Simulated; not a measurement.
# The 1T-SnS2 bilayer (AA) between two gates, part 3 of 3

Aim: screening and gap of the neutral 1T-SnS2 bilayer (AA) between oppositely charged gates.

Plane-wave DFT, PBE-D3(BJ), built-in PAW (the session's first sound run).

So far, gap along the path (eV): step 3 (gated layer, displacement field 0) 1.52; step 4 (displacement field 1.81 V/nm) 1.44; step 5 (displacement field -1.81 V/nm) 1.44; step 6 (displacement field 3.62 V/nm) 1.31.

### 7. Gated layer, displacement field -3.62 V/nm

Contents of input.yaml:

```yaml
crystal:
  lattice:
    - [3.6672631248, 0.0, 0.0]
    - [-1.8336315624, 3.1759430284, 0.0]
    - [0.0, 0.0, 45.3779169991]
  atoms:
    - { symbol: S, position: [0.6666666667, 0.3333333333, 0.4032798597] }
    - { symbol: Sn, position: [0.0, 0.0, 0.4359494398] }
    - { symbol: S, position: [0.3333333333, 0.6666666667, 0.4685665736] }
    - { symbol: S, position: [0.6666666667, 0.3333333333, 0.5314334264] }
    - { symbol: Sn, position: [0.0, 0.0, 0.5640505602] }
    - { symbol: S, position: [0.3333333333, 0.6666666667, 0.5967201403] }
  periodic: [true, true, false]
  symmetry: { detect: true }
kpoints:
  mp_grid: { grid: [24, 24, 1] }
  band_path:
    path: [[0, 0, 0], [0.5, 0, 0], [0.33333333, 0.33333333, 0], [0, 0, 0]]
    npoints: 16
hamiltonian:
  xc: pbe
  dispersion: d3bj
scf:
  occupations: { method: fermi_dirac, width: 0.05 }
  convergence: { dr2_threshold: 1.0e-10 }
output:
  forces: true
  eigenvalues: true
  dos: { projected: true, e_range: [-3, 3], de: 0.01 }
  write_potential: true
  write_density: true
  volumetric_format: npy
  elf: true
external_charges:
  - { charge: 0, barrier: 10, axis: 3, height: 30.078, sigma: 0.25 }
  - { charge: 0.023294, axis: 3, height: 31.578, sigma: 0.42 }
  - { charge: 0, barrier: 10, axis: 3, height: 15.3, sigma: 0.25 }
  - { charge: -0.023294, axis: 3, height: 13.8, sigma: 0.42 }
```

The run is started by

```sh
> dft run input.yaml --threads 4 --pin off --max-ram 6144MiB --backend cpu --events-out ev --progress --plain --runs-dir out
```

Numbers of over 12 decimals in the logs are rounded to 6 here.

Log:

```text
[...]
Crystal: 6 atoms, lattice volume = 528.517 Å³
Basis set: ecut = 420 eV, 10279 PW (Γ), exchange–correlation on 50×50×640 points (8 copies of the dense FFT grid, shifted against one another)
Bands: 32, of which v1, the nominal top of the filled ones, is band 26 counted from 1 (25 counted from 0)
Symmetry: 6 space group operations
k-points: 61 of 576 (time reversal used)
[...]
--- Band table (eV; the first three rows and the last of 61) ---
  k-point 0: bands = [... 22 lower, -6.9823, -6.9823, -6.6678, -6.6678, -4.5253, -3.8038, -3.0381, -2.7236, ... 2 higher]
  k-point 1: bands = [... 22 lower, -6.9745, -6.9652, -6.7397, -6.6417, -4.4162, -3.7572, -2.9249, -2.6086, ... 2 higher]
  k-point 2: bands = [... 22 lower, -7.0034, -6.9292, -6.8781, -6.5997, -4.1729, -3.6646, -2.6438, -2.3244, ... 2 higher]
  k-point 60: bands = [... 22 lower, -7.7327, -7.7141, -7.0864, -7.0250, -4.4073, -3.7636, -0.9954, -0.9277, ... 2 higher]
[key lines of the parts left out:]
SCF converged after 17 iterations
Free energy (F): -15660.510538 eV
Fermi energy:    -5.880509 eV
```

The job ended after 1.9 min (4 threads of Arm Neoverse N1, shared host; peak memory 1.3 GiB).

The gap, the smaller of path and mesh, is 1.312 eV.

### 8. Gated layer, displacement field 5.43 V/nm

input.yaml, as its differences from that of step 7:

```diff
@@ -35,4 +35,4 @@
   - { charge: 0, barrier: 10, axis: 3, height: 30.078, sigma: 0.25 }
-  - { charge: 0.023294, axis: 3, height: 31.578, sigma: 0.42 }
+  - { charge: -0.034941, axis: 3, height: 31.578, sigma: 0.42 }
   - { charge: 0, barrier: 10, axis: 3, height: 15.3, sigma: 0.25 }
-  - { charge: -0.023294, axis: 3, height: 13.8, sigma: 0.42 }
+  - { charge: 0.034941, axis: 3, height: 13.8, sigma: 0.42 }
```

Log:

```text
[...]
Crystal: 6 atoms, lattice volume = 528.517 Å³
Basis set: ecut = 420 eV, 10279 PW (Γ), exchange–correlation on 50×50×640 points (8 copies of the dense FFT grid, shifted against one another)
Bands: 32, of which v1, the nominal top of the filled ones, is band 26 counted from 1 (25 counted from 0)
Symmetry: 6 space group operations
k-points: 61 of 576 (time reversal used)
[...]
--- Band table (eV; the first three rows and the last of 61) ---
  k-point 0: bands = [... 22 lower, -6.9792, -6.9792, -6.5946, -6.5946, -4.5725, -3.7713, -3.1188, -2.6534, ... 2 higher]
  k-point 1: bands = [... 22 lower, -7.0164, -6.9591, -6.6681, -6.5694, -4.4671, -3.7208, -3.0064, -2.5383, ... 2 higher]
  k-point 2: bands = [... 22 lower, -7.0060, -6.9507, -6.8431, -6.5289, -4.2349, -3.6171, -2.7261, -2.2542, ... 2 higher]
  k-point 60: bands = [... 22 lower, -7.7892, -7.7576, -7.0617, -6.9738, -4.4596, -3.7252, -1.0545, -0.9586, ... 2 higher]
[key lines of the parts left out:]
SCF converged after 17 iterations
Free energy (F): -15660.470311 eV
Fermi energy:    -5.885942 eV
```

Run time: 2 min. Hardware: 4 threads; peak memory 1.3 GiB.

The gap, the smaller of path and mesh, is 1.169 eV.

### 9. The series together

This step: plane-wave DFT, PBE-D3(BJ), built-in PAW; response to a displacement field between two gates.

The potential behind each gate is read from every run and counted from the uncharged case.

This step gave:

* electrostatic distance between the gates: 8.110 Å
* geometric distance between the gates: 17.78 Å

Electron's potential behind the upper gate less behind the lower, less the value without field. Step of the electron's potential energy between the gates against displacement field D/eps0:

| displacement field D/eps0 (V/nm) | step of the electron's potential energy between the gates (eV) |
| --- | --- |
| -3.62 | -2.94 |
| -1.81 | -1.47 |
| 0.00 | 0 |
| 1.81 | 1.47 |
| 3.62 | 2.94 |
| 5.43 | 4.40 |

The smaller of the gaps on the path and on the k-mesh, counted as 0 under 0.03 eV. Gap against displacement field D/eps0:

| displacement field D/eps0 (V/nm) | gap (eV) |
| --- | --- |
| -3.62 | 1.31 |
| -1.81 | 1.44 |
| 0.00 | 1.52 |
| 1.81 | 1.44 |
| 3.62 | 1.31 |
| 5.43 | 1.17 |

By hand: 5.43 V/nm over the 17.78 Å between the sheets would give 9.65 V in vacuum; the run has 4.40 V, as over 8.10 Å.

### 10. The same run with other settings

This step: plane-wave DFT, PBE-D3(BJ), built-in PAW, but for the change named below.

A run with a changed input: it repeats the earlier run at 1.81 V/nm with kpoints.mp_grid.grid from [24, 24, 1] to [16, 16, 1], hamiltonian.pseudopotentials to kind: paw_fr and magnetization to noncollinear: true, spin_orbit: true.

input.yaml, the sections that differ from step 8:

```yaml
kpoints:
  mp_grid: { grid: [16, 16, 1] }
  band_path:
    path: [[0, 0, 0], [0.5, 0, 0], [0.33333333, 0.33333333, 0], [0, 0, 0]]
    npoints: 16
hamiltonian:
  xc: pbe
  dispersion: d3bj
  pseudopotentials: { kind: paw_fr }
output:
  forces: true
  eigenvalues: true
  write_potential: true
  write_density: true
  volumetric_format: npy
external_charges:
  - { charge: 0, barrier: 10, axis: 3, height: 30.078, sigma: 0.25 }
  - { charge: -0.011647, axis: 3, height: 31.578, sigma: 0.42 }
  - { charge: 0, barrier: 10, axis: 3, height: 15.3, sigma: 0.25 }
  - { charge: 0.011647, axis: 3, height: 13.8, sigma: 0.42 }
magnetization:
  noncollinear: true
  spin_orbit: true
# crystal, scf: as in step 8
```

Log:

```text
[...]
non-collinear run that drives no moment, with spin-orbit: no starting moment large enough to seed its density (crystal.atoms[].spin), no starting occupations that ask for one, no magnetisation constraint and no magnetic field, so the semilocal B_xc is pinned to zero
Crystal: 6 atoms, lattice volume = 528.517 Å³
Basis set: ecut = 420 eV, 10279 PW (Γ), exchange–correlation on 50×50×640 points (8 copies of the dense FFT grid, shifted against one another)
Bands: 64, of which v1, the nominal top of the filled ones, is band 52 counted from 1 (51 counted from 0)
Symmetry: 6 space group operations + 6 with time reversal
k-points: 30 of 256 (time reversal used)
Projection manifold: j_resolved (fully-relativistic pseudo-atomic orbitals)
[...]
SCF iter   1: F=—  HF=-15665.836648 eV  |F-HF|=—  |Δ(HF+E_count)|=         —  Δρ=2.16e-2  dr2=3.57e0  dr2_m=0.00e0 (ungated)  ethr=3.10e-3  |M|=0.00e0 ∫|m|=0.00e0 μB  |m|>n=0.0e0 m-floor=0.0e0 τ_xc=0.0e0  β_m=0.30  ⟨swp⟩=13.6  Hψ=15209  notcnv=0  defer=45
[...]
spin=Noncollinear: Resta preconditioning applied to the charge; magnetization (m_x, m_y, m_z) channels mix plain (no charge-response kernel on spin).
SCF iter   2: F=—  HF=-15664.962052 eV  |F-HF|=—  |Δ(HF+E_count)|=   8.75e-1  Δρ=1.24e-2  dr2=8.06e-1  dr2_m=0.00e0 (ungated)  ethr=3.10e-3  |M|=0.00e0 ∫|m|=0.00e0 μB  |m|>n=0.0e0 m-floor=0.0e0 τ_xc=0.0e0  β_m=0.42  ⟨swp⟩=2.9  Hψ=3304  notcnv=0  defer=212
[...]
SCF iter  16: F=-15664.830316 eV  HF=-15664.830316 eV  |F-HF|=2.35e-10  |Δ(HF+E_count)|=  1.44e-10  Δρ=3.16e-8  dr2=2.22e-11  dr2_m=0.00e0 (ungated)  ethr=1.00e-12  |M|=0.00e0 ∫|m|=0.00e0 μB  |m|>n=0.0e0 m-floor=0.0e0 τ_xc=0.0e0  ⟨swp⟩=27.0  Hψ=18969  notcnv=0
SCF 1 converged in 16 iterations: F = -15664.830316 eV  dr2 = 2.22e-11
[...]
SCF converged after 16 iterations
Magnetization: |M| = 0.0000 μB,  M = (+0.0000, +0.0000, +0.0000) μB
Absolute magnetization: 0.0000 μB (∫|m|)
  site 0: m = (+0.0000, +0.0000, +0.0000) μB, |m| = 0.0000 μB  (R = 1.07 Å)
  site 1: m = (+0.0000, +0.0000, +0.0000) μB, |m| = 0.0000 μB  (R = 1.07 Å)
  site 2: m = (+0.0000, +0.0000, +0.0000) μB, |m| = 0.0000 μB  (R = 1.07 Å)
  site 3: m = (+0.0000, +0.0000, +0.0000) μB, |m| = 0.0000 μB  (R = 1.07 Å)
  site 4: m = (+0.0000, +0.0000, +0.0000) μB, |m| = 0.0000 μB  (R = 1.07 Å)
  site 5: m = (+0.0000, +0.0000, +0.0000) μB, |m| = 0.0000 μB  (R = 1.07 Å)
Free energy (F): -15664.830316 eV
[...]
Internal energy: -15664.830316 eV  (E = F + TS)
E sigma→0 (E₀):  -15664.830316 eV
Entropy (-TS):   -0.000000 eV (-0.000 meV/atom)
Fermi energy:    -5.871951 eV
[...]
--- Forces (eV/Å), atoms and charges each counted from 1 ---
  atom   1  S      0.00000000     0.00000000    -0.01121971
  atom   2  Sn     0.00000000     0.00000000     0.06202574
  atom   3  S      0.00000000     0.00000000    -0.02933211
  atom   4  S      0.00000000     0.00000000    -0.02454899
  atom   5  Sn    -0.00000000     0.00000000     0.05510106
  atom   6  S      0.00000000     0.00000000    -0.04885304
  external charge   1     0.00000000     0.00000000     0.01930967
  external charge   2     0.00000000     0.00000000    -0.00105415
  external charge   3     0.00000000     0.00000000    -0.02248142
  external charge   4     0.00000000     0.00000000     0.00105327
  max |Σ_I F_I| component, the external charges' with the atoms': 3.21e-7 eV/Å
--- Band table (eV; the first three rows and the last of 30) ---
  k-point 0: bands = [... 48 lower, -6.7628, -6.7628, -6.7157, -6.7157, -4.4881, -4.4881, -3.8209, -3.8209, ... 8 higher]
  k-point 1: bands = [... 48 lower, -6.8607, -6.8606, -6.6875, -6.6871, -4.2580, -4.2562, -3.7373, -3.7350, ... 8 higher]
  k-point 2: bands = [... 48 lower, -6.8314, -6.8281, -6.6411, -6.6404, -3.9015, -3.9003, -3.6561, -3.6540, ... 8 higher]
  k-point 29: bands = [... 48 lower, -7.1513, -7.1481, -7.0185, -7.0157, -4.3571, -4.3568, -3.7994, -3.7990, ... 8 higher]
```

Wall time 8.6 min (4 threads); peak memory 3.4 GiB; 34 min of CPU time.

| quantity | this run | earlier run | difference |
| --- | --- | --- | --- |
| gap along the path (eV) | 1.446 | 1.445 | 0.0012 |
| smallest direct gap along the path (eV) | 1.677 | 1.674 | 0.0028 |
| potential beyond the upper barrier and gate, less the barrier, from the Fermi level (eV) | 6.607 | 6.610 | -0.0037 |

Nothing in the table moves by 0.01 in its unit. The run took 16 SCF cycles against 15.

The change did no harm here.

### 11. The same run with other settings

Another changed input: it repeats the earlier run at 1.81 V/nm with hamiltonian.pseudopotentials to kind: paw_fr and magnetization to noncollinear: true, spin_orbit: true.

input.yaml, as its differences from that of step 10:

```diff
@@ -15,3 +15,3 @@
 kpoints:
-  mp_grid: { grid: [16, 16, 1] }
+  mp_grid: { grid: [24, 24, 1] }
   band_path:
```

Log:

```text
[...]
Crystal: 6 atoms, lattice volume = 528.517 Å³
Basis set: ecut = 420 eV, 10279 PW (Γ), exchange–correlation on 50×50×640 points (8 copies of the dense FFT grid, shifted against one another)
Bands: 64, of which v1, the nominal top of the filled ones, is band 52 counted from 1 (51 counted from 0)
Symmetry: 6 space group operations + 6 with time reversal
k-points: 61 of 576 (time reversal used)
Projection manifold: j_resolved (fully-relativistic pseudo-atomic orbitals)
[...]
SCF iter   1: F=—  HF=-15665.836597 eV  |F-HF|=—  |Δ(HF+E_count)|=         —  Δρ=2.16e-2  dr2=3.57e0  dr2_m=0.00e0 (ungated)  ethr=3.10e-3  |M|=0.00e0 ∫|m|=0.00e0 μB  |m|>n=0.0e0 m-floor=0.0e0 τ_xc=0.0e0  β_m=0.30  ⟨swp⟩=13.6  Hψ=30997  notcnv=0  defer=95
[...]
SCF iter  16: F=-15664.830317 eV  HF=-15664.830317 eV  |F-HF|=8.37e-11  |Δ(HF+E_count)|=  4.00e-11  Δρ=4.46e-8  dr2=6.26e-11  dr2_m=0.00e0 (ungated)  ethr=1.00e-12  |M|=0.00e0 ∫|m|=0.00e0 μB  |m|>n=0.0e0 m-floor=0.0e0 τ_xc=0.0e0  ⟨swp⟩=27.3  Hψ=38563  notcnv=0
SCF 1 converged in 16 iterations: F = -15664.830317 eV  dr2 = 6.26e-11
[...]
SCF converged after 16 iterations
Magnetization: |M| = 0.0000 μB,  M = (+0.0000, +0.0000, +0.0000) μB
Absolute magnetization: 0.0000 μB (∫|m|)
  site 0: m = (+0.0000, +0.0000, +0.0000) μB, |m| = 0.0000 μB  (R = 1.07 Å)
  site 1: m = (+0.0000, +0.0000, +0.0000) μB, |m| = 0.0000 μB  (R = 1.07 Å)
  site 2: m = (+0.0000, +0.0000, +0.0000) μB, |m| = 0.0000 μB  (R = 1.07 Å)
  site 3: m = (+0.0000, +0.0000, +0.0000) μB, |m| = 0.0000 μB  (R = 1.07 Å)
  site 4: m = (+0.0000, +0.0000, +0.0000) μB, |m| = 0.0000 μB  (R = 1.07 Å)
  site 5: m = (+0.0000, +0.0000, +0.0000) μB, |m| = 0.0000 μB  (R = 1.07 Å)
Free energy (F): -15664.830317 eV
[...]
Internal energy: -15664.830317 eV  (E = F + TS)
E sigma→0 (E₀):  -15664.830317 eV
Entropy (-TS):   -0.000000 eV (-0.000 meV/atom)
Fermi energy:    -5.870667 eV
[...]
--- Forces (eV/Å), atoms and charges each counted from 1 ---
  atom   1  S      0.00000000     0.00000000    -0.01122051
  atom   2  Sn     0.00000000    -0.00000000     0.06202394
  atom   3  S      0.00000000     0.00000000    -0.02932987
  atom   4  S      0.00000000     0.00000000    -0.02455265
  atom   5  Sn     0.00000000     0.00000000     0.05510475
  atom   6  S      0.00000000     0.00000000    -0.04885362
  external charge   1     0.00000000     0.00000000     0.01930967
  external charge   2     0.00000000     0.00000000    -0.00105415
  external charge   3     0.00000000     0.00000000    -0.02248143
  external charge   4     0.00000000     0.00000000     0.00105327
  max |Σ_I F_I| component, the external charges' with the atoms': 6.02e-7 eV/Å
--- Band table (eV; the first three rows and the last of 61) ---
  k-point 0: bands = [... 48 lower, -6.7628, -6.7628, -6.7157, -6.7157, -4.4881, -4.4881, -3.8209, -3.8209, ... 8 higher]
  k-point 1: bands = [... 48 lower, -6.8108, -6.8060, -6.7088, -6.7086, -4.3768, -4.3753, -3.7786, -3.7768, ... 8 higher]
  k-point 2: bands = [... 48 lower, -6.8471, -6.8457, -6.6669, -6.6663, -4.1235, -4.1215, -3.6978, -3.6953, ... 8 higher]
  k-point 60: bands = [... 48 lower, -7.1033, -7.0902, -7.0711, -7.0588, -4.3671, -4.3670, -3.7863, -3.7861, ... 8 higher]
```

Wall time 13 min (4 threads); peak memory 4.5 GiB; 52 min of CPU time.

This step gave:

| Quantity | Value |
| --- | --- |
| gap along the path | 1.446 eV |
| smallest direct gap along the path | 1.677 eV |
| gap, the smaller of path and mesh | 1.446 eV |
| potential beyond the upper barrier and gate, less the barrier, from the Fermi level | 6.605 eV |

Electronic bands along the path, in eV, zero at the Fermi level of the run, which the smearing sets inside the gap:

| point | band 49 | band 50 | band 51 | band 52 | band 53 | band 54 | band 55 | band 56 |
| --- | --- | --- | --- | --- | --- | --- | --- | --- |
| Γ | -0.89 | -0.89 | -0.84 | -0.84 | 1.38 | 1.38 | 2.05 | 2.05 |
| halfway | -1.02 | -1.01 | -0.82 | -0.82 | 1.55 | 1.55 | 1.91 | 1.92 |
| M | -1.25 | -1.25 | -1.00 | -1.00 | 0.68 | 0.68 | 0.90 | 0.90 |
| halfway | -1.34 | -1.34 | -1.11 | -1.10 | 1.39 | 1.39 | 1.59 | 1.59 |
| K | -1.23 | -1.22 | -1.20 | -1.19 | 1.50 | 1.50 | 2.08 | 2.08 |
| halfway | -1.28 | -1.27 | -0.85 | -0.85 | 1.94 | 1.94 | 2.10 | 2.10 |
| Γ | -0.89 | -0.89 | -0.84 | -0.84 | 1.38 | 1.38 | 2.05 | 2.05 |

Force by atom:

| atom | x (eV/Å) | y (eV/Å) | z (eV/Å) | size |
| --- | --- | --- | --- | --- |
| S1 | 0.0000 | 0.0000 | -0.0112 | 0.0112 |
| Sn2 | 0.0000 | 0.0000 | 0.0620 | 0.0620 |
| S3 | 0.0000 | 0.0000 | -0.0293 | 0.0293 |
| S4 | 0.0000 | 0.0000 | -0.0246 | 0.0246 |
| Sn5 | 0.0000 | 0.0000 | 0.0551 | 0.0551 |
| S6 | 0.0000 | 0.0000 | -0.0489 | 0.0489 |

| quantity | this run | earlier run | difference |
| --- | --- | --- | --- |
| gap along the path (eV) | 1.446 | 1.445 | 0.0012 |
| smallest direct gap along the path (eV) | 1.677 | 1.674 | 0.0028 |
| potential beyond the upper barrier and gate, less the barrier, from the Fermi level (eV) | 6.605 | 6.610 | -0.0050 |

Nothing in the table moves by 0.01 in its unit. The run took 16 SCF cycles against 15.

On this path the gap is indirect, 1.45 eV, with the valence top between Γ and M and the conduction bottom at M. The least direct gap is 1.68 eV.

### 12. What came out

```
gap with uncharged gates                 : 1.52 eV
electrostatic distance between the gates : 8.11 Å
geometric distance between the gates     : 17.8 Å
gap at 5.43 V/nm                         : 1.17 eV
```

In words: The gap goes from 1.52 to 1.17 eV at 5.4 V/nm. The layers screen the field: the voltage is that of a vacuum gap 9.7 Å narrower than the real distance. The gates are charged sheets behind model barriers, not atoms. Gaps are the smaller of those on the path and on the mesh; band edges between these points would make them smaller still. Spin-orbit coupling enters in a check alone.

[Logs are printed without paths, hosts, clocks, repeated set-up lines and the standing remarks that a program may print on its own settings, such as how far it seeks lower states.]

[Hosts, paths, dates, database ids (printed as entryN), source tags and the programs' standing remarks are cut or masked in the printed files.]

[Maps of the electrostatic potential energy from the program leave out the sawtooth potential of an applied field or a dipole correction, so their vacuum need not be flat; planar profiles and work functions include it.]
